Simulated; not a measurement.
## I on Rh(100): change of the work function

How does I on the top site change the work function of Rh(100) as the layer fills?

Program: an electronic-structure code. Level of theory: plane-wave DFT, PBEsol, built-in PAW, in the first sound run; inputs show where later runs differ. Results are calculated unless marked as measured.

### 1. Starting point

The cell holds 4 atoms: 4 Rh. Its edges and angles: a = 2.687 Å, b = 2.687 Å, c = 23.700 Å, α = 90.0°, β = 90.0°, γ = 90.0°. Vacuum lies along c.

### 2. The clean slab

The bare slab comes first, as the zero from which every change is counted. The two lowest layers are held at bulk places and the upper ones relax. The dipole correction removes the false field that a one-sided slab makes across the periodic vacuum, so each face gets a flat vacuum level of its own.

input.yaml reads:

```yaml
crystal:
  lattice:
    - [2.6870057685, 0.0, 0.0]
    - [0.0, 2.6870057685, 0.0]
    - [0.0, 0.0, 23.7]
  atoms:
    - { symbol: Rh, position: [0.5, 0.5, 0.3797468354] }
    - { symbol: Rh, position: [0.0, 0.0, 0.4599156118] }
    - { symbol: Rh, position: [0.5, 0.5, 0.5400843882] }
    - { symbol: Rh, position: [0.0, 0.0, 0.6202531646] }
kpoints:
  mp_grid: { grid: [11, 11, 1] }
hamiltonian:
  xc: pbesol
scf:
  occupations: { method: fermi_dirac, width: 0.1 }
  convergence: { dr2_threshold: 1.0e-08 }
efield:
  axis: 3
  dipole_correction: true
  ramp_position: 0.97
  ramp_width: 0.06
relax:
  f_tol: 0.02
  max_steps: 60
  constraints: [{ sites: [0, 1] }]
output:
  write_potential: true
  write_density: true
  volumetric_format: npy
```

Run with:

```sh
$ dft run input.yaml --threads 4 --pin off --max-ram 12288MiB --backend cpu --events-out ev --progress --plain --runs-dir out
```

Numbers of over 12 decimals in the logs are rounded to 6 here.

What it wrote:

```text
Engine: dft, aarch64-unknown-linux-gnu
Pseudopotentials: kind: paw
Pseudopotential: Rh, paw, valence charge 17, recommended cutoff 420 eV (normal), Rh.paw
Functional definition: PBEsol
  exchange = pbesol_x
  correlation = pbesol_c
Crystal: 4 atoms, lattice volume = 171.114 Å³
Basis set: ecut = 420 eV, 3379 PW (Γ), exchange–correlation on 36×36×320 points (8 copies of the dense FFT grid, shifted against one another)
Bands: 41, of which v1, the nominal top of the filled ones, is band 34 counted from 1 (33 counted from 0)
Symmetry: 8 space group operations
k-points: 21 of 121
Non-local potential: Rh, projectors of the file, l = 0: 3, l = 1: 2, l = 2: 2, l = 3: 1
PAW form: soft (Blöchl's): semilocal exchange-correlation on the pseudo side does not see the compensation charge
PAW frozen core: Rh, regenerated for the run's functional, and the local potential with it (the file was generated under x = pbe(κ = 0.804, μ = 0.219515), c = pbe(β = 0.066725))
PAW one-centre angular grid: Rh, 590 points (default); XC on 64 Gauss nodes
Initial density: superposition of atomic densities (neutral atoms: chi_scale 0, normalization atom), corrected by the library's trained network
Initial wavefunctions: pseudopotential atomic-orbital guess
Functional: x = pbesol(κ = 0.804, μ = 0.123457), c = pbesol(β = 0.046)
SCF iter   1: F=—  HF=-25352.452421 eV  |F-HF|=—  |Δ(HF+E_count)|=         —  Δρ=8.30e-3  dr2=2.60e-1  ethr=1.77e-3  p=0.000 e·Å  D=3.74e-14 V/Å  ΔV_dip=-0.00 eV  dr2_dipole=1.97e-7  V_vac-E_F(+/−)=4.80/4.80 eV  ⟨swp⟩=8.6  Hψ=4115  notcnv=0
efield: sawtooth ramp at fractional position 0.9700 (set: `efield.ramp_position`, or a place that a band, a saddle search or an elastic batch's reference lends), width 0.0600; the density the first Hamiltonian is built on has a dipole p = 0.000 e·Å; the dipole correction subtracts the counter field D = 3.74e-14 V/Å, which shifts the + side's vacuum level by -0.00 eV against the − side's; the planar-averaged density in the ramp window peaks in size at 4.1e-6 e/Å³
preconditioner: auto → LDOS  [metal: Δε(μ)=0.013 eV  Ē_g=5.325 eV  σ=0.100 eV  W_gap=0.03  n_scr=20 (ndim 8)  ℏωp=17.0 eV  f_vac=0.612  D(μ)=7.19/eV (n_scr^D=64)  β→1.0]
SCF iter   2: F=—  HF=-25352.438524 eV  |F-HF|=—  |Δ(HF+E_count)|=   1.39e-2  Δρ=7.24e-3  dr2=8.23e-2  ethr=3.83e-4  p=-0.000 e·Å  D=-1.65e-4 V/Å  ΔV_dip=0.00 eV  dr2_dipole=8.02e-5  V_vac-E_F(+/−)=5.19/5.18 eV  ⟨swp⟩=2.7  Hψ=1724  notcnv=0  defer=3
SCF iter   3: F=—  HF=-25352.424641 eV  |F-HF|=—  |Δ(HF+E_count)|=   1.39e-2  Δρ=1.43e-3  dr2=5.16e-3  ethr=1.21e-4  p=0.000 e·Å  D=1.82e-4 V/Å  ΔV_dip=-0.00 eV  dr2_dipole=9.20e-6  V_vac-E_F(+/−)=5.13/5.13 eV  ⟨swp⟩=2.5  Hψ=1603  notcnv=0  defer=3
SCF iter   4: F=—  HF=-25352.424432 eV  |F-HF|=—  |Δ(HF+E_count)|=   2.08e-4  Δρ=4.04e-4  dr2=1.31e-3  ethr=7.60e-6  p=-0.000 e·Å  D=-2.18e-5 V/Å  ΔV_dip=0.00 eV  dr2_dipole=3.99e-7  V_vac-E_F(+/−)=5.16/5.16 eV  ⟨swp⟩=2.9  Hψ=1567  notcnv=0  defer=3
SCF iter   5: F=—  HF=-25352.424330 eV  |F-HF|=—  |Δ(HF+E_count)|=   1.03e-4  Δρ=1.42e-4  dr2=3.59e-5  ethr=1.93e-6  p=0.000 e·Å  D=2.02e-5 V/Å  ΔV_dip=-0.00 eV  dr2_dipole=1.03e-7  V_vac-E_F(+/−)=5.18/5.18 eV  ⟨swp⟩=2.4  Hψ=1239  notcnv=0  defer=3
SCF iter   6: F=—  HF=-25352.424277 eV  |F-HF|=—  |Δ(HF+E_count)|=   5.24e-5  Δρ=5.16e-5  dr2=8.97e-6  ethr=5.27e-8  p=0.000 e·Å  D=6.78e-6 V/Å  ΔV_dip=-0.00 eV  dr2_dipole=8.83e-7  V_vac-E_F(+/−)=5.19/5.19 eV  ⟨swp⟩=2.5  Hψ=1517  notcnv=0  defer=3
SCF iter   7: F=—  HF=-25352.424280 eV  |F-HF|=—  |Δ(HF+E_count)|=   2.58e-6  Δρ=2.16e-5  dr2=1.36e-6  ethr=1.32e-8  p=0.000 e·Å  D=1.06e-5 V/Å  ΔV_dip=-0.00 eV  dr2_dipole=2.19e-11  V_vac-E_F(+/−)=5.19/5.19 eV  ⟨swp⟩=2.1  Hψ=1194  notcnv=0  defer=3
SCF iter   8: F=—  HF=-25352.424281 eV  |F-HF|=—  |Δ(HF+E_count)|=   7.05e-7  Δρ=7.28e-6  dr2=1.55e-7  ethr=2.00e-9  p=-0.000 e·Å  D=-2.94e-6 V/Å  ΔV_dip=0.00 eV  dr2_dipole=2.52e-10  V_vac-E_F(+/−)=5.19/5.19 eV  ⟨swp⟩=2.2  Hψ=1303  notcnv=0  defer=3
SCF iter   9: F=—  HF=-25352.424281 eV  |F-HF|=—  |Δ(HF+E_count)|=   4.79e-7  Δρ=2.58e-6  dr2=1.51e-8  ethr=2.28e-10  p=0.000 e·Å  D=1.00e-6 V/Å  ΔV_dip=-0.00 eV  dr2_dipole=2.13e-10  V_vac-E_F(+/−)=5.19/5.19 eV  ⟨swp⟩=2.5  Hψ=1453  notcnv=0  defer=3
SCF iter  10: F=-25352.424281 eV  HF=-25352.424281 eV  |F-HF|=1.54e-8  |Δ(HF+E_count)|=   6.40e-8  Δρ=6.78e-7  dr2=8.98e-10  ethr=1.47e-11  p=-0.000 e·Å  D=-5.44e-8 V/Å  ΔV_dip=0.00 eV  dr2_dipole=1.75e-10  V_vac-E_F(+/−)=5.19/5.19 eV  ⟨swp⟩=10.0  Hψ=6229  notcnv=0
SCF 1 converged in 10 iterations: F = -25352.424281 eV  dr2 = 8.98e-10
  greatest PAW one-centre occupation: 1.000 electrons in one spin orbital (limit 2), on the Rh atom at site 2 (counted from 0), in its partial waves of l = 0
relax step   1: F+E_penalty+E_count = -25352.42428118 eV  Δ(F+E_penalty+E_count) = +0.000e0 eV  max|allowed force component| = 7.134e-1 eV/Å  Δτ_max = 0.0000 Å  (10 SCF iters, accepted)
Initial density: handed on by an earlier stage of this run
Initial wavefunctions: those handed on with the density
SCF iter   1: F=—  HF=-25352.508651 eV  |F-HF|=—  |Δ(HF+E_count)|=         —  Δρ=1.76e-2  dr2=3.03e0  ethr=3.10e-3  p=-0.000 e·Å  D=-3.03e-7 V/Å  ΔV_dip=0.00 eV  dr2_dipole=8.39e-1  V_vac-E_F(+/−)=5.15/5.15 eV  ⟨swp⟩=5.3  Hψ=2387  notcnv=0  defer=1
efield: sawtooth ramp at fractional position 0.9700 (set: `efield.ramp_position`, or a place that a band, a saddle search or an elastic batch's reference lends), width 0.0600; the density the first Hamiltonian is built on has a dipole p = -0.000 e·Å; the dipole correction subtracts the counter field D = -3.03e-7 V/Å, which shifts the + side's vacuum level by +0.00 eV against the − side's; the planar-averaged density in the ramp window peaks in size at 5.3e-6 e/Å³
preconditioner: auto → LDOS  [metal: Δε(μ)=0.013 eV  Ē_g=5.532 eV  σ=0.100 eV  W_gap=0.03  n_scr=20 (ndim 8)  ℏωp=17.0 eV  f_vac=0.619  D(μ)=7.24/eV (n_scr^D=64)  β→1.0]
SCF iter   2: F=—  HF=-25352.465519 eV  |F-HF|=—  |Δ(HF+E_count)|=   4.31e-2  Δρ=7.40e-3  dr2=1.65e-1  ethr=3.10e-3  p=-0.002 e·Å  D=-2.44e-3 V/Å  ΔV_dip=0.06 eV  dr2_dipole=3.75e-2  V_vac-E_F(+/−)=5.28/5.23 eV  ⟨swp⟩=2.0  Hψ=1102  notcnv=0  defer=3
SCF iter   3: F=—  HF=-25352.450506 eV  |F-HF|=—  |Δ(HF+E_count)|=   1.50e-2  Δρ=4.00e-3  dr2=2.74e-2  ethr=2.43e-4  p=0.003 e·Å  D=3.46e-3 V/Å  ΔV_dip=-0.08 eV  dr2_dipole=3.00e-4  V_vac-E_F(+/−)=5.12/5.20 eV  ⟨swp⟩=2.7  Hψ=1715  notcnv=0  defer=3
[...]
SCF iter   9: F=—  HF=-25352.445810 eV  |F-HF|=—  |Δ(HF+E_count)|=   1.57e-6  Δρ=3.03e-6  dr2=6.75e-8  ethr=6.17e-10  p=-0.000 e·Å  D=-4.74e-4 V/Å  ΔV_dip=0.01 eV  dr2_dipole=4.28e-10  V_vac-E_F(+/−)=5.21/5.20 eV  ⟨swp⟩=2.2  Hψ=1269  notcnv=0  defer=3
SCF iter  10: F=-25352.445810 eV  HF=-25352.445810 eV  |F-HF|=2.07e-8  |Δ(HF+E_count)|=   1.18e-7  Δρ=1.10e-6  dr2=4.20e-9  ethr=1.47e-11  p=-0.000 e·Å  D=-4.82e-4 V/Å  ΔV_dip=0.01 eV  dr2_dipole=3.70e-10  V_vac-E_F(+/−)=5.21/5.20 eV  ⟨swp⟩=8.4  Hψ=6720  notcnv=0
SCF 2 converged in 10 iterations: F = -25352.445810 eV  dr2 = 4.20e-9
relax step   2: F+E_penalty+E_count = -25352.44581028 eV  Δ(F+E_penalty+E_count) = -2.153e-2 eV  max|allowed force component| = 4.617e-1 eV/Å  Δτ_max = 0.1816 Å  (10 SCF iters, accepted)
iter 1 solved again at ethr=4.05e-4 eV; its pass at ethr=3.10e-3 eV (dr2=2.75e-1 eV) is discarded
SCF iter   1: F=—  HF=-25352.470629 eV  |F-HF|=—  |Δ(HF+E_count)|=         —  Δρ=6.34e-3  dr2=3.08e-1  ethr=4.05e-4  p=-0.000 e·Å  D=-4.82e-4 V/Å  ΔV_dip=0.01 eV  dr2_dipole=8.11e-2  V_vac-E_F(+/−)=5.22/5.21 eV  ⟨swp⟩=1.1  Hψ=2982  notcnv=0  defer=3
efield: sawtooth ramp at fractional position 0.9700 (set: `efield.ramp_position`, or a place that a band, a saddle search or an elastic batch's reference lends), width 0.0600; the density the first Hamiltonian is built on has a dipole p = -0.000 e·Å; the dipole correction subtracts the counter field D = -4.82e-4 V/Å, which shifts the + side's vacuum level by +0.01 eV against the − side's; the planar-averaged density in the ramp window peaks in size at 4.4e-6 e/Å³
eigensolver tolerance schedule calibrated: the retry pair's looser diagonalisation under-reported the residual by θ = 0.11 (0.12/decade); ethr = c·dr2/N_el runs at the constant in force after the calibration composes with the one it found (an armed cap, an earlier calibration), c = 7.0e-2
preconditioner: auto → LDOS  [metal: Δε(μ)=0.011 eV  Ē_g=5.457 eV  σ=0.100 eV  W_gap=0.03  n_scr=20 (ndim 8)  ℏωp=17.0 eV  f_vac=0.616  D(μ)=7.15/eV (n_scr^D=64)  β→1.0]
SCF iter   2: F=—  HF=-25352.464006 eV  |F-HF|=—  |Δ(HF+E_count)|=   6.62e-3  Δρ=3.02e-3  dr2=2.65e-2  ethr=3.16e-4  p=0.000 e·Å  D=4.18e-4 V/Å  ΔV_dip=-0.01 eV  dr2_dipole=5.87e-3  V_vac-E_F(+/−)=5.18/5.19 eV  ⟨swp⟩=2.1  Hψ=1228  notcnv=0  defer=3
SCF iter   3: F=—  HF=-25352.461666 eV  |F-HF|=—  |Δ(HF+E_count)|=   2.34e-3  Δρ=1.51e-3  dr2=4.66e-3  ethr=2.72e-5  p=-0.002 e·Å  D=-1.62e-3 V/Å  ΔV_dip=0.04 eV  dr2_dipole=3.19e-4  V_vac-E_F(+/−)=5.24/5.20 eV  ⟨swp⟩=3.0  Hψ=1957  notcnv=0  defer=3
SCF iter   4: F=—  HF=-25352.460853 eV  |F-HF|=—  |Δ(HF+E_count)|=   8.13e-4  Δρ=2.83e-4  dr2=3.82e-4  ethr=4.78e-6  p=-0.001 e·Å  D=-5.58e-4 V/Å  ΔV_dip=0.01 eV  dr2_dipole=2.04e-5  V_vac-E_F(+/−)=5.21/5.20 eV  ⟨swp⟩=2.4  Hψ=1508  notcnv=0  defer=3
SCF iter   5: F=—  HF=-25352.460875 eV  |F-HF|=—  |Δ(HF+E_count)|=   2.19e-5  Δρ=1.45e-4  dr2=6.60e-5  ethr=3.92e-7  p=-0.000 e·Å  D=-4.13e-4 V/Å  ΔV_dip=0.01 eV  dr2_dipole=4.19e-6  V_vac-E_F(+/−)=5.21/5.20 eV  ⟨swp⟩=2.5  Hψ=1356  notcnv=0  defer=3
SCF iter   6: F=—  HF=-25352.460786 eV  |F-HF|=—  |Δ(HF+E_count)|=   8.85e-5  Δρ=5.32e-5  dr2=7.91e-6  ethr=6.78e-8  p=-0.000 e·Å  D=-3.25e-4 V/Å  ΔV_dip=0.01 eV  dr2_dipole=6.02e-9  V_vac-E_F(+/−)=5.21/5.20 eV  ⟨swp⟩=2.0  Hψ=1165  notcnv=0  defer=3
SCF iter   7: F=—  HF=-25352.460783 eV  |F-HF|=—  |Δ(HF+E_count)|=   3.64e-6  Δρ=1.41e-5  dr2=5.93e-7  ethr=8.12e-9  p=-0.000 e·Å  D=-2.42e-4 V/Å  ΔV_dip=0.01 eV  dr2_dipole=2.37e-8  V_vac-E_F(+/−)=5.21/5.20 eV  ⟨swp⟩=2.0  Hψ=1226  notcnv=0  defer=3
SCF iter   8: F=—  HF=-25352.460784 eV  |F-HF|=—  |Δ(HF+E_count)|=   1.33e-6  Δρ=6.20e-6  dr2=1.13e-7  ethr=6.09e-10  p=-0.000 e·Å  D=-2.24e-4 V/Å  ΔV_dip=0.01 eV  dr2_dipole=4.56e-9  V_vac-E_F(+/−)=5.21/5.20 eV  ⟨swp⟩=2.1  Hψ=1273  notcnv=0  defer=3
SCF iter   9: F=—  HF=-25352.460785 eV  |F-HF|=—  |Δ(HF+E_count)|=   7.49e-7  Δρ=1.54e-6  dr2=1.39e-8  ethr=1.15e-10  p=-0.000 e·Å  D=-2.13e-4 V/Å  ΔV_dip=0.01 eV  dr2_dipole=6.77e-10  V_vac-E_F(+/−)=5.20/5.20 eV  ⟨swp⟩=2.5  Hψ=1331  notcnv=0  defer=3
SCF iter  10: F=-25352.460785 eV  HF=-25352.460785 eV  |F-HF|=8.31e-9  |Δ(HF+E_count)|=   6.30e-8  Δρ=4.86e-7  dr2=1.21e-9  ethr=1.03e-11  p=-0.000 e·Å  D=-2.10e-4 V/Å  ΔV_dip=0.00 eV  dr2_dipole=1.75e-12  V_vac-E_F(+/−)=5.20/5.20 eV  ⟨swp⟩=9.4  Hψ=5924  notcnv=0
SCF 3 converged in 10 iterations: F = -25352.460785 eV  dr2 = 1.21e-9
relax step   3: F+E_penalty+E_count = -25352.46078496 eV  Δ(F+E_penalty+E_count) = -1.497e-2 eV  max|allowed force component| = 1.390e-2 eV/Å  Δτ_max = 0.0713 Å  (10 SCF iters, accepted)
NSCF: frozen V_eff on 21 k-points
the band table was solved once a step of the walk had ended and its energy, with any forces and stress, was formed, with the checks that follow a solve (4421 applications of the Hamiltonian). They found nothing against the state; the energy, forces and stress were not computed again (output.eigenvalues in the input reference)
WARN: The output density's exchange-correlation potential varies sharply where the density is thin. Do not read a vacuum level from v_tot or v_xc, or from such a field of the output density. On a cell that repeats whose density bears no net charge and no dipole along the vacuum's axis use v_es (v_loc + v_h of the components); under efield.dipole_correction with no amplitude use v_es + v_field, which holds any externa [...]
SCF converged after 10 iterations
Free energy (F): -25352.460785 eV
Harris-Foulkes:  -25352.460785 eV  (|F-HF|=8.31e-9)
Internal energy: -25352.225362 eV  (E = F + TS)
E sigma→0 (E₀):  -25352.343074 eV
Entropy (-TS):   -0.235423 eV (-58.856 meV/atom)
Fermi energy:    3.629194 eV
Dipole field:    D = -0.000212 V/Å  (p = -0.000200 e·Å, saw-weighted, corrected)
Work function:   Φ+ = 5.2048 eV   Φ− = 5.1998 eV
Levels:          The Fermi level and band energies are counted from a zero that moves with the ramp; work functions are not
--- Per-component energies (eV) ---
  E_band       = -1594.729219
  E_kinetic    = 2289.472178
  E_local      = -115548.866388  (includes V_loc(G=0)·N_el)
  E_nonlocal   = 1430.285323
  E_hartree    = 56214.957622
  E_xc         = -878.224409
  E_vxc        = -1106.168600  (∫ρ·V_xc dr)
  E_paw        = -14097.094147  (= ΣΔE_a)
  E_vpaw       = -1089.363374  (= ΣTr[D̂ρ^β])
  E_aug_tail   = 0.003244  (compensation charges beyond the density's cutoff)
  E_efield     = 0.000000  (sawtooth field / dipole correction)
  E_vefield    = -0.000460  (∫n·V_field dr)
  E_ewald      = 45236.136415
  E_core_change = 1.104799  (= ΣΔE_core)
  E_smearing   = -0.235423  (= −TS)
  E_closure    = 0.000000  (closes the sum)
  Σ components = -25352.460785   (vs F -25352.460785, Δ=0.00e0)
--- Forces (eV/Å), atoms counted from 1 ---
  atom   1  Rh    -0.00000000     0.00000000     0.68117742
  atom   2  Rh     0.00000000     0.00000000    -0.69821813
  atom   3  Rh     0.00000000     0.00000000     0.00314239
  atom   4  Rh    -0.00000000     0.00000000     0.01389830
  max |Σ_I F_I| component: 1.54e-8 eV/Å
--- Band table (eV; the first three rows and the last of 21) ---
  k-point 0: bands = [... 30 lower, 2.5816, 2.7203, 3.3676, 3.4657, 3.4657, 4.0863, 4.2929, 4.4184, ... 3 higher]
  k-point 1: bands = [... 30 lower, 2.7142, 2.9418, 2.9600, 2.9815, 3.7440, 3.7940, 3.8893, 4.1761, ... 3 higher]
  k-point 2: bands = [... 30 lower, 2.4653, 2.6785, 2.7281, 2.7300, 3.6189, 3.6483, 3.9667, 4.1679, ... 3 higher]
  k-point 20: bands = [... 30 lower, 3.8814, 3.9329, 4.2807, 4.4485, 4.8883, 5.0109, 7.6295, 8.5722, ... 3 higher]
--- Relaxed structure (3 steps of the walk, 3 accepted, 0 SCFs on fresh bases) ---
  F+E_penalty+E_count = -25352.46078496 eV   max|allowed force component| = 1.390e-2 eV/Å
  atoms:
    - { symbol: Rh, position: [0.500000, 0.500000, 0.3797468354] }
    - { symbol: Rh, position: [0.0, 0.0, 0.4599156118] }
    - { symbol: Rh, position: [0.500000, 0.500000, 0.539351] }
    - { symbol: Rh, position: [0, 0.0, 0.615599] }
```

It took 14 s on 4 threads of Arm Neoverse V1, shared host; peak memory 0.48 GiB.

Relaxation path:

```
step  energy less that of the first step (eV)  largest force component (eV/Å)
   1                                   0.0000                          0.7134
   2                                  -0.0215                          0.4617
   3                                  -0.0365                          0.0139
```

Forces are held to the 8 operations that the run works with; a distortion that breaks them can't arise in this run.

The atoms that moved most (Å):

```
atom     dx     dy      dz  length
 Rh4  0.000  0.000  -0.110   0.110
 Rh3  0.000  0.000  -0.017   0.017
```

The relaxed structure:

```xyz
4
Lattice="2.6870 0.0000 0.0000 0.0000 2.6870 0.0000 0.0000 0.0000 23.7000" Properties=species:S:1:pos:R:3
Rh    1.3435    1.3435    9.0000
Rh    0.0000    0.0000   10.9000
Rh    1.3435    1.3435   12.7826
Rh    0.0000    0.0000   14.5897
```

This step gave:

* energy at zero smearing: -25352.3431 eV
* work function, upper face: 5.205 eV
* dipole along the normal: -2.00e-4 e·Å

Running mean over 1.9 Å of the planar mean; the ramp of the sawtooth is left out. Table of electron's electrostatic potential energy less the Fermi level by z:

```
z (Å)  electron's electrostatic potential energy less the Fermi level (eV)
    3                                                                 5.20
    4                                                                 5.20
    5                                                                 5.20
    6                                                                 5.15
    7                                                                 4.52
    8                                                                -3.47
    9                                                                -12.3
   10                                                                -12.9
   11                                                                -13.2
   12                                                                -13.4
   13                                                                -13.6
   14                                                                -13.9
   15                                                                -10.6
   16                                                                 1.57
   17                                                                 4.98
   18                                                                 5.19
   19                                                                 5.20
   20                                                                 5.20
```

The relaxation took 3 steps and lowered the energy by 0.037 eV; the largest force on the free atoms ends at 0.014 eV/Å.

The work function of the upper face is 5.20 eV.

(Part 1 of 5 ends here.)

[Logs are printed without paths, hosts, clocks, repeated set-up lines and the standing remarks that a program may print on its own settings, such as how far it seeks lower states.]

[Hosts, paths, dates, database ids (printed as entryN), source tags and the programs' standing remarks are cut or masked in the printed files.]

[Maps of the electrostatic potential energy from the program leave out the sawtooth potential of an applied field or a dipole correction, so their vacuum need not be flat; planar profiles and work functions include it.]
